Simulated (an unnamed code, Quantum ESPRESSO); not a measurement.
# Computing U for Hf and Co in Hf3CoO8 in the doped fluorite structure

Aim: see how the computed U of Hf and Co in Hf3CoO8 in the doped fluorite structure follows the conditions that the steps change.

Calculated with Quantum ESPRESSO 7.5; functionals named at each step; plane waves, U on orthogonalised atomic orbitals unless named otherwise, collinear spin, no spin–orbit coupling.

This account leaves out most program logs.

## Step 1: The structure

Symmetry: Pm-3m, No. 221, cubic system. Conventional cell: a = 4.975 Å, b = 4.975 Å, c = 4.975 Å, α = 90.00°, β = 90.00°, γ = 90.00°. Nearest to Co lie 8 O at 2.12 Å. Nearest to Hf lie 8 O at 2.16 Å. Nearest to O lie 1 Co at 2.12 Å and 3 Hf at 2.16 Å. doped fluorite prototype, lattice typed by the model. Farther neighbours and most contacts between anions are not listed.

This cell was built for the study (doped fluorite prototype, lattice typed by the model), not taken from an experiment.

The parent cell was relaxed beforehand in the unnamed code under PBEsol, from parallel moments.

## Step 2: The magnetic state

The response depends on the magnetic state, so a state is chosen first, with a typed U.

One start converged, under PBEsol with U = 2.7 eV on Hf d and U = 3.15 eV on Co d, ortho-atomic projectors, Quantum ESPRESSO with GBRV potentials.

pw.in

```
&control
  calculation = 'scf'
  prefix = 'pw'
  outdir = './tmp/'
  pseudo_dir = './pseudo/'
  verbosity = 'low'
/
&system
  ibrav = 0
  nat = 12
  ntyp = 3
  ecutwfc = 45
  ecutrho = 360
  nbnd = 64
  occupations = 'smearing'
  smearing = 'fd'
  degauss = 0.00367493
  nspin = 2
  starting_magnetization(2) = 0.1765
/
&electrons
  conv_thr = 3.0e-08
  electron_maxstep = 120
  mixing_beta = 0.3
  mixing_mode = 'plain'
/
ATOMIC_SPECIES
  Hf 178.4900 Hf.upf
  Co 58.9332 Co.upf
  O 15.9990 O.upf
CELL_PARAMETERS angstrom
  4.97463957 0.00000000 0.00000000
  0.00000000 4.97463957 0.00000000
  0.00000000 0.00000000 4.97463957
ATOMIC_POSITIONS crystal
  Hf 0.00000000 0.50000000 0.50000000
  Hf 0.50000000 0.00000000 0.50000000
  Hf 0.50000000 0.50000000 0.00000000
  Co 0.00000000 0.00000000 0.00000000
  O 0.24638583 0.24638583 0.24638583
  O 0.75361417 0.75361417 0.24638583
  O 0.75361417 0.24638583 0.75361417
  O 0.24638583 0.75361417 0.75361417
  O 0.24638583 0.24638583 0.75361417
  O 0.75361417 0.75361417 0.75361417
  O 0.24638583 0.75361417 0.24638583
  O 0.75361417 0.24638583 0.24638583
K_POINTS automatic
  4 4 4 0 0 0
HUBBARD {ortho-atomic}
U Hf-5d 2.7
U Co-3d 3.15
```

On the command line:

```sh
$ OMP_NUM_THREADS=1 mpirun -n 16 pw.x -nk 16 -in pw.in > pw.out
```

It took 88 s on 16 MPI ranks of Arm Neoverse N1, shared host; peak memory 2.9 GiB; 22 min of CPU time.

No atom keeps a moment above 0.05 μB.

## Step 3: Reference state for the response (PBEsol, q = 0 alone, QE, GBRV)

The response needs a tightly converged ground state with the Hubbard machinery on and a vanishing or chosen U.

The potential files are GBRV's for PBEsol; pw.x takes the functional from them.

pw.in: that of step 2 with these lines changed.

```diff
@@ -13,3 +13,4 @@
   ecutrho = 360
-  nbnd = 64
+  nbnd = 63
+  force_symmorphic = .true.
   occupations = 'smearing'
@@ -17,7 +18,5 @@
   degauss = 0.00367493
-  nspin = 2
-  starting_magnetization(2) = 0.1765
 /
 &electrons
-  conv_thr = 3.0e-08
+  conv_thr = 3.0e-11
   electron_maxstep = 120
@@ -50,3 +49,3 @@
 HUBBARD {ortho-atomic}
-U Hf-5d 2.7
-U Co-3d 3.15
+U Hf-5d 1e-08
+U Co-3d 1e-08
```

Elapsed: 44 s, on 16 MPI ranks; peak memory 2.5 GiB.

This step gave:

```yaml
final_state: non-magnetic
```

## Step 4: PBEsol, q = 0 alone, QE, GBRV

The cheapest recipe shifts the site in the one cell. hp.x does this by perturbation theory on a saved ground state with a vanishing U.

hp.in

```
&inputhp
  prefix = 'pw'
  outdir = './tmp/'
  nq1 = 1, nq2 = 1, nq3 = 1
  conv_thr_chi = 1.0e-06
  iverbosity = 2
/
```

On the command line:

```sh
$ OMP_NUM_THREADS=1 mpirun -n 16 hp.x -nk 16 -in hp.in > hp.out
```

Run time: 8.7 min. Hardware: 16 MPI ranks; peak memory 3.3 GiB; 2.2 h of CPU time.

Site by site:

| site | electrons | χ₀ (1/eV) | χ (1/eV) | U (eV) |
| --- | --- | --- | --- | --- |
| Hf (site 1 of hp.x) | 1.913 | -0.2536 | -0.1452 | 2.94 |
| Hf (site 2 of hp.x) | 1.913 | -0.2536 | -0.1452 | 2.94 |
| Hf (site 3 of hp.x) | 1.913 | -0.2536 | -0.1452 | 2.94 |
| Co (site 4 of hp.x) | 7.279 | -0.7368 | -0.1077 | 7.93 |

For Hf the on-site elements alone give 1/χ₀ − 1/χ = 2.94 eV, and the program reports 2.94 eV from the full matrices.

Hubbard_parameters.dat:

```text
=-------------------------------------------------------------------------------=

                                 Hubbard U parameters:

       site n.  type  label  spin  new_type  new_label  manifold  Hubbard U (eV)
         1        1   Hf       1      1         Hf         5d       2.9394
         2        1   Hf       1      1         Hf         5d       2.9394
         3        1   Hf       1      1         Hf         5d       2.9394
         4        2   Co       1      2         Co         3d       7.9276

  =-------------------------------------------------------------------------------=

          chi0 matrix :
   -0.253552    0.006731    0.006731    0.005944

    0.006731   -0.253552    0.006731    0.005944

    0.006731    0.006731   -0.253552    0.005944

    0.005944    0.005944    0.005944   -0.736786

          chi matrix :
   -0.145235    0.002594    0.002594    0.000146

    0.002594   -0.145235    0.002594    0.000146

    0.002594    0.002594   -0.145235    0.000146

    0.000146    0.000146    0.000146   -0.107694

        chi0^{-1} matrix :
   -3.950509   -0.108551   -0.108551   -0.033622

   -0.108551   -3.950509   -0.108551   -0.033622

   -0.108551   -0.108551   -3.950509   -0.033622

   -0.033622   -0.033622   -0.033622   -1.358059

        chi^{-1} matrix :
   -6.889899   -0.125324   -0.125324   -0.009678

   -0.125324   -6.889899   -0.125324   -0.009678

   -0.125324   -0.125324   -6.889899   -0.009678

   -0.009678   -0.009678   -0.009678   -9.285617

         Hubbard matrix :
    2.939390    0.016774    0.016774   -0.023944

    0.016774    2.939390    0.016774   -0.023944

    0.016774    0.016774    2.939390   -0.023944

   -0.023944   -0.023944   -0.023944    7.927558
```

U on Hf is 2.94 eV. All images of the site are shifted together here, so the value is not converged.

Spin is switched off in this run, so a non-magnetic state is imposed, not found.

## Step 5: SCF at the computed U (PBEsol+U (2.94/7.93 eV, computed), QE, GBRV)

A last run at the computed value shows what it does to the state.

pw.in: that of step 3 with these lines changed.

```diff
@@ -14,3 +14,2 @@
   nbnd = 63
-  force_symmorphic = .true.
   occupations = 'smearing'
@@ -20,3 +19,3 @@
 &electrons
-  conv_thr = 3.0e-11
+  conv_thr = 3.0e-08
   electron_maxstep = 120
@@ -49,3 +48,3 @@
 HUBBARD {ortho-atomic}
-U Hf-5d 1e-08
-U Co-3d 1e-08
+U Hf-5d 2.94
+U Co-3d 7.93
```

On the command line:

```sh
$ OMP_NUM_THREADS=1 mpirun -n 16 pw.x -nk 16 -in pw.in > pw.out
```

Run time: 40 s. Hardware: 16 MPI ranks; peak memory 2.5 GiB; 9.8 min of CPU time.

This step gave:

| Property | Result |
| --- | --- |
| final state | non-magnetic |

## Step 6: Reference state for the response (PBEsol, q-mesh 2×2×2, with V, QE, GBRV)

pw.in: that of step 5 with these lines changed.

```diff
@@ -14,2 +14,3 @@
   nbnd = 63
+  force_symmorphic = .true.
   occupations = 'smearing'
@@ -19,3 +20,3 @@
 &electrons
-  conv_thr = 3.0e-08
+  conv_thr = 3.0e-11
   electron_maxstep = 120
@@ -48,3 +49,13 @@
 HUBBARD {ortho-atomic}
-U Hf-5d 2.94
-U Co-3d 7.93
+V Hf-5d Hf-5d 1 1 1e-08
+V Hf-5d Hf-5d 2 2 1e-08
+V Hf-5d Hf-5d 3 3 1e-08
+V Co-3d Co-3d 4 4 1e-08
+V O-2p O-2p 5 5 1e-08
+V O-2p O-2p 6 6 1e-08
+V O-2p O-2p 7 7 1e-08
+V O-2p O-2p 8 8 1e-08
+V O-2p O-2p 9 9 1e-08
+V O-2p O-2p 10 10 1e-08
+V O-2p O-2p 11 11 1e-08
+V O-2p O-2p 12 12 1e-08
```

It took 49 s on 16 MPI ranks; peak memory 2.6 GiB; 12 min of CPU time.

This step gave:

```
final state : non-magnetic
```

## Step 7: PBEsol, q-mesh 2×2×2, with V, QE, GBRV

With the ligand p shell among the responding shells, the off-diagonal response gives the inter-site V too, and the on-site U can change with the larger space. hp.x does this by perturbation theory on a saved ground state with a vanishing U.

hp.in

```
&inputhp
  prefix = 'pw'
  outdir = './tmp/'
  nq1 = 2, nq2 = 2, nq3 = 2
  conv_thr_chi = 1.0e-06
  iverbosity = 2
/
```

On the command line:

```sh
$ OMP_NUM_THREADS=1 mpirun -n 16 hp.x -nk 16 -in hp.in > hp.out
```

Wall time 77 min (16 MPI ranks); peak memory 3.5 GiB; 19 h of CPU time.

Bare and screened response, and U:

| site | electrons | χ₀ (1/eV) | χ (1/eV) | U (eV) |
| --- | --- | --- | --- | --- |
| Hf (site 1 of hp.x) | 1.913 | -0.2562 | -0.1463 | 3.27 |
| Hf (site 2 of hp.x) | 1.913 | -0.2562 | -0.1463 | 3.27 |
| Hf (site 3 of hp.x) | 1.913 | -0.2562 | -0.1463 | 3.27 |
| Co (site 4 of hp.x) | 7.279 | -1.838 | -0.1087 | 9.05 |
| O (site 5 of hp.x) | 4.693 | -0.2476 | -0.07588 | 9.58 |
| O (site 6 of hp.x) | 4.693 | -0.2476 | -0.07588 | 9.58 |
| O (site 7 of hp.x) | 4.693 | -0.2476 | -0.07588 | 9.58 |
| O (site 8 of hp.x) | 4.693 | -0.2476 | -0.07588 | 9.58 |
| O (site 9 of hp.x) | 4.693 | -0.2476 | -0.07588 | 9.58 |
| O (site 10 of hp.x) | 4.693 | -0.2476 | -0.07588 | 9.58 |
| O (site 11 of hp.x) | 4.693 | -0.2476 | -0.07588 | 9.58 |
| O (site 12 of hp.x) | 4.693 | -0.2476 | -0.07588 | 9.58 |

For Hf the on-site elements alone give 1/χ₀ − 1/χ = 2.93 eV, and the program reports 3.27 eV from the full matrices.

Inter-site terms:

| pair | distance (Å) | V (eV) |
| --- | --- | --- |
| Hf–O | 2.16 | 0.73 |

Hubbard_parameters.dat:

```text
=-------------------------------------------------------------------------------=

                                 Hubbard U parameters:

       site n.  type  label  spin  new_type  new_label  manifold  Hubbard U (eV)
         1        1   Hf       1      1         Hf         5d       3.2727
         2        1   Hf       1      1         Hf         5d       3.2727
         3        1   Hf       1      1         Hf         5d       3.2727
         4        2   Co       1      2         Co         3d       9.0507
         5        3   O        1      3         O          2p       9.5826
         6        3   O        1      3         O          2p       9.5826
         7        3   O        1      3         O          2p       9.5826
         8        3   O        1      3         O          2p       9.5826
         9        3   O        1      3         O          2p       9.5826
        10        3   O        1      3         O          2p       9.5826
        11        3   O        1      3         O          2p       9.5826
        12        3   O        1      3         O          2p       9.5826

  =-------------------------------------------------------------------------------=

                           Hubbard V parameters:
                      (adapted for a supercell 3x3x3)

            Atom 1     Atom 2    Distance (Bohr)  Hubbard V (eV)

             1 Hf       1 Hf        0.000000        3.2727
             1 Hf      72 O         4.090617        0.7259
             1 Hf      70 O         4.090617        0.7259
             1 Hf      67 O         4.090617        0.7259
             1 Hf      66 O         4.090617        0.7259
             1 Hf      11 O         4.090617        0.7259
             1 Hf       9 O         4.090617        0.7259
             1 Hf       8 O         4.090617        0.7259
             1 Hf       5 O         4.090617        0.7259
             1 Hf     194 Hf        6.647303        0.0041
             1 Hf     171 Hf        6.647303        0.0041
             1 Hf      98 Hf        6.647303        0.0041
             1 Hf      75 Hf        6.647303        0.0041
             1 Hf     208 Co        6.647303        0.0221
             1 Hf     196 Co        6.647303        0.0221
             1 Hf      63 Hf        6.647303        0.0041
             1 Hf     172 Co        6.647303        0.0221
             1 Hf      62 Hf        6.647303        0.0041
             1 Hf       4 Co        6.647303        0.0221
             1 Hf       3 Hf        6.647303        0.0041
             1 Hf       2 Hf        6.647303        0.0041
             1 Hf     201 O         7.764084       -0.0408
             1 Hf     179 O         7.764084       -0.0408
             1 Hf     165 O         7.764084       -0.0408
             1 Hf     140 O         7.764084       -0.0408
             1 Hf     103 O         7.764084       -0.0408
             1 Hf      78 O         7.764084       -0.0408
             1 Hf      58 O         7.764084       -0.0408
             1 Hf      30 O         7.764084       -0.0408
             1 Hf     197 O         7.764084       -0.0408
             1 Hf     173 O         7.764084       -0.0408
             1 Hf     164 O         7.764084       -0.0408
             1 Hf     143 O         7.764084       -0.0408
             1 Hf     108 O         7.764084       -0.0408
             1 Hf      84 O         7.764084       -0.0408
             1 Hf      55 O         7.764084       -0.0408
             1 Hf      34 O         7.764084       -0.0408
             1 Hf      12 O         7.845928       -0.0787
             1 Hf      10 O         7.845928       -0.0787
             1 Hf       7 O         7.845928       -0.0787
             1 Hf       6 O         7.845928       -0.0787
             1 Hf      71 O         7.845928       -0.0787
             1 Hf      69 O         7.845928       -0.0787
             1 Hf      68 O         7.845928       -0.0787
             1 Hf      65 O         7.845928       -0.0787
```

U on Hf is 3.27 eV. No earlier run differs from this one in a single respect, so no shift is read off.

Spin is switched off in this run, so a non-magnetic state is imposed, not found.

## Step 8: PBEsol, q-mesh 2×2×2, from U = 3 eV, QE, GBRV

The response is now measured on a state that already has a U. Where the value that comes out equals the one put in, U is self-consistent. hp.x does this by perturbation theory on a saved ground state with the starting U. Its pw.x runs are not shown.

hp.in is that of step 7.

It took 50 min on 16 MPI ranks; peak memory 3.4 GiB.

Site by site:

| site | electrons | χ₀ (1/eV) | χ (1/eV) | U (eV) |
| --- | --- | --- | --- | --- |
| Hf (site 1 of hp.x) | 1.784 | -0.2299 | -0.1380 | 2.89 |
| Hf (site 2 of hp.x) | 1.784 | -0.2299 | -0.1380 | 2.89 |
| Hf (site 3 of hp.x) | 1.784 | -0.2299 | -0.1380 | 2.89 |
| Co (site 4 of hp.x) | 7.291 | -1.887 | -0.1076 | 8.69 |

For Hf the on-site elements alone give 1/χ₀ − 1/χ = 2.89 eV, and the program reports 2.89 eV from the full matrices.

U on Hf is 2.89 eV. No earlier run differs from this one in a single respect, so no shift is read off.

Spin is switched off in this run, so a non-magnetic state is imposed, not found.

## Step 9: PBEsol, q-mesh 2×2×2, atomic projectors, QE, GBRV

The orbitals on which electrons are counted define U, so another set of projectors gives another number. hp.x does this by perturbation theory on a saved ground state with a vanishing U. Its pw.x runs are not shown.

hp.in is that of step 8.

Run time: 55 min. Hardware: 16 MPI ranks; peak memory 3.4 GiB.

Site by site:

| site | electrons | χ₀ (1/eV) | χ (1/eV) | U (eV) |
| --- | --- | --- | --- | --- |
| Hf (site 1 of hp.x) | 3.750 | -0.3582 | -0.2166 | 1.82 |
| Hf (site 2 of hp.x) | 3.750 | -0.3582 | -0.2166 | 1.82 |
| Hf (site 3 of hp.x) | 3.750 | -0.3582 | -0.2166 | 1.82 |
| Co (site 4 of hp.x) | 7.628 | -1.593 | -0.1095 | 8.44 |

For Hf the on-site elements alone give 1/χ₀ − 1/χ = 1.82 eV, and the program reports 1.82 eV from the full matrices.

U on Hf is 1.82 eV. No earlier run differs from this one in a single respect, so no shift is read off.

Spin is switched off in this run, so a non-magnetic state is imposed, not found.

## Step 10: PBEsol, q-mesh 2×2×2, isotropic strain to volume × 0.95, QE, GBRV

A change of volume alters both the overlap and the screening, so U need not stay put. hp.x does this by perturbation theory on a saved ground state with a vanishing U. Its pw.x runs are not shown.

The cell differs from that of the last finished run.

hp.in is that of step 9.

Run time: 38 min. Hardware: 16 MPI ranks; peak memory 3.5 GiB.

Bare and screened response, and U:

| site | electrons | χ₀ (1/eV) | χ (1/eV) | U (eV) |
| --- | --- | --- | --- | --- |
| Hf (site 1 of hp.x) | 1.969 | -0.2484 | -0.1442 | 2.90 |
| Hf (site 2 of hp.x) | 1.969 | -0.2484 | -0.1442 | 2.90 |
| Hf (site 3 of hp.x) | 1.969 | -0.2484 | -0.1442 | 2.90 |
| Co (site 4 of hp.x) | 7.276 | -1.718 | -0.1076 | 8.63 |

For Hf the on-site elements alone give 1/χ₀ − 1/χ = 2.91 eV, and the program reports 2.90 eV from the full matrices.

U on Hf is 2.90 eV. No earlier run differs from this one in a single respect, so no shift is read off.

Spin is switched off in this run, so a non-magnetic state is imposed, not found.

## Step 11: Comparison

| run | k-mesh | state of the response | U(Hf) (eV) | U(Co) (eV) | CPU time |
| --- | --- | --- | --- | --- | --- |
| PBEsol, q = 0 alone, QE, GBRV | 4×4×4 | spin switched off | 2.94 | 7.93 | 2.4 h |
| PBEsol, q-mesh 2×2×2, with V, QE, GBRV | 4×4×4 | spin switched off | 3.27 | 9.05 | 20 h |
| PBEsol, q-mesh 2×2×2, from U = 3 eV, QE, GBRV | 4×4×4 | spin switched off | 2.89 | 8.69 | 13 h |
| PBEsol, q-mesh 2×2×2, atomic projectors, QE, GBRV | 4×4×4 | spin switched off | 1.82 | 8.44 | 14 h |
| PBEsol, q-mesh 2×2×2, isotropic strain to volume × 0.95, QE, GBRV | 4×4×4 | spin switched off | 2.90 | 8.63 | 9.7 h |

## Step 12: Results

```yaml
v_to_the_nearest_ligands_q_mesh_2x2x2: 0.73 eV
range_of_u_hf_over_these_recipes: 1.82 to 3.27 eV
```

Linear response puts U for Hf in Hf3CoO8 in the doped fluorite structure at 2.9 eV (PBEsol, q = 0 alone, QE, GBRV), and the recipes tried spread from 1.8 to 3.3 eV. With q = 0 alone hp.x shifts all images of a site together, so that value is not converged; nor was the finest mesh tested against a denser one. As a rule V settles more slowly with the mesh of wavevectors than U does. The magnetic states on which the responses were measured: spin switched off; 1 start finished among the 1 run to choose the order. Where spin is off, a magnetic state at the computed U was not tried and could lie lower. The cell was built from a prototype and relaxed; a distortion that needs a larger cell, or another structure that the compound may prefer, is not captured.

[Logs and program files are shortened in this print: banners, set-up blocks, solver, clock and traceback lines can be left out without a mark of their own.]

[Logs are printed without paths, hosts, clocks, repeated set-up lines and the standing remarks that a program may print on its own settings, such as how far it seeks lower states.]

[Hosts, paths, dates, database ids (printed as entryN), source tags and the programs' standing remarks are cut or masked in the printed files.]

[Where a cell is said to come from a database of computed structures, the database is the Materials Project.]
